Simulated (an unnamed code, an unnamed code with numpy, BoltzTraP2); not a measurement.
# Ba2SeS (invented, CuAu-ordered zincblende type): |S| of electrons against n = N_ionised, fitted and tested on a withheld row

System: Ba2SeS (invented, CuAu-ordered zincblende type), 1 S, 1 Se and 2 Ba in the cell, space group P-4m2. Cell as run: a = 5.076, b = 5.076, c = 7.166 Å, angles 90.0, 90.0, 90.0°, 4 atoms. From the study “Ba2SeS (invented, CuAu-ordered zincblende type): polar coupling, polarons and model mobilities”.

Method: DFT PBE, scalar-relativistic, plane waves, PAW (unnamed code). Settings shared by all rows: cutoff 420 eV. The relaxation-time mobilities include in-scattering, computed again from the inputs after a first pass without it. The continuum model cannot tell whether a carrier traps itself on a few atoms, as holes do in many halides and oxides. Two models stand side by side: the polaron model dresses the carrier and counts polar modes alone, while the relaxation-time model keeps the bare mass and adds acoustic and impurity scattering, so their mobilities need not agree. Hellwarth's formula also reads low where kT is well under the phonon energy, by about 3kT/2ħω. These are closed-form models on parabolic, isotropic bands, good for trends.

Parabolic valleys; elastic rates added, polar scattering with in-scattering (Rode's ladder).

The table, with one value held back:

```csv
n = N_ionised (cm⁻³),|S| of electrons (μV/K)
1.000e15,953
1.000e16,756
1.000e17,?
1.000e18,380
1.000e19,200
1.000e20,66
```

Q: Choose a law, fit it, and give the withheld |S| of electrons (n = N_ionised = 1.000e17 cm⁻³).

**Law.** For a non-degenerate semiconductor the Seebeck coefficient moves by (k/e) ln 10 = 198 μV/K for each decade of carriers, a straight line in log10 n. Only rows with |S| over 200 μV/K (a picked bound, near the onset of degeneracy) and past any maximum of |S| are used. In symbols, S = c0 + c1 log10 n, with |S| of electrons in μV/K.

**Fit.** Least squares on 3 rows: the means are 16.3333 for log10 n and 696.333 for the value; the sums about the means are Sxx = 4.66667 and Sxy = -889.333. So c1 = Sxy/Sxx = -190.57 and c0 = 696.333 − c1 × 16.3333 = 3809.

```csv
n = N_ionised (cm⁻³),log10 n,computed,fit,computed − fit
1.000e15,15,953,950.5,2.5
1.000e16,16,756,759.9,-3.9
1.000e18,18,380,378.7,1.3
```

The slope is -191 μV/K a decade, 96 % of the non-degenerate 198.

**Prediction.** At n = N_ionised = 1.000e17 cm⁻³, log10 n = 17, so the law predicts 569.3 μV/K. The computed value is 564 μV/K, 5.3 below the prediction (0.9 % of it). The row lies between fitted rows, so this is an interpolation.

Wall times in the study that this comes from, which may hold more runs than are used here (Ba2SeS, 4 atoms), all on 2 threads of Intel Xeon Platinum 8375C at 2.90GHz (Ice Lake), shared host:

| program | run | level | k-mesh | cutoff | dense mesh | runs | wall time |
| --- | --- | --- | --- | --- | --- | --- | --- |
| unnamed code | SCF | PBE | 4×4×4 | 420 eV | – | 1 | 3.7 s |
| unnamed code | cell relaxation | PBE | 6×6×4 | 420 eV | – | 3 | 12 to 45 s each |
| unnamed code | SCF | PBE | 6×6×4 | 420 eV | – | 1 | 14 s |
| unnamed code | SCF, dense-mesh levels and bands, from a saved state | PBE | 6×6×4 | 420 eV | 12×12×8 | 1 | 30 s |
| unnamed code | SCF and states at listed k-points, from a saved state | PBE | 6×6×4 | 420 eV | – | 3 | 7.8 to 42 s each |
| BoltzTraP2 | BoltzTraP2 interpolation and integration | PBE | – | – | 12×12×8 | 1 | 4.2 s |
| unnamed code | relaxation of atoms and states at listed k-points | PBE | 4×4×4 | 420 eV | – | 6 | 11 to 15 s each |
| unnamed code | SCF | PBE, spin-orbit | 4×4×4 | 420 eV | – | 1 | 30 s |
| unnamed code | DFPT phonons | PBE | 6×6×4 | 420 eV | – | 1 | 2.6 min |
| unnamed code | SCF | PBE, spin-orbit | 6×6×4 | 420 eV | – | 1 | 38 s |
| unnamed code | SCF, dense-mesh levels and bands, from a saved state | PBE, spin-orbit | 6×6×4 | 420 eV | 10×10×8 | 1 | 2.6 min |
| unnamed code | SCF and states at listed k-points, from a saved state | PBE, spin-orbit | 6×6×4 | 420 eV | – | 3 | 44 s to 3.5 min each |
| BoltzTraP2 | BoltzTraP2 interpolation and integration | PBE, spin-orbit | – | – | 10×10×8 | 1 | 3.9 s |

[Launcher and loader lines and one remark on files are left out of these logs.]

[Logs are printed without paths, hosts, clocks, repeated set-up lines and the standing remarks that a program may print on its own settings, such as how far it seeks lower states.]

[Hosts, paths, dates, database ids (printed as entryN), source tags and the programs' standing remarks are cut or masked in the printed files.]
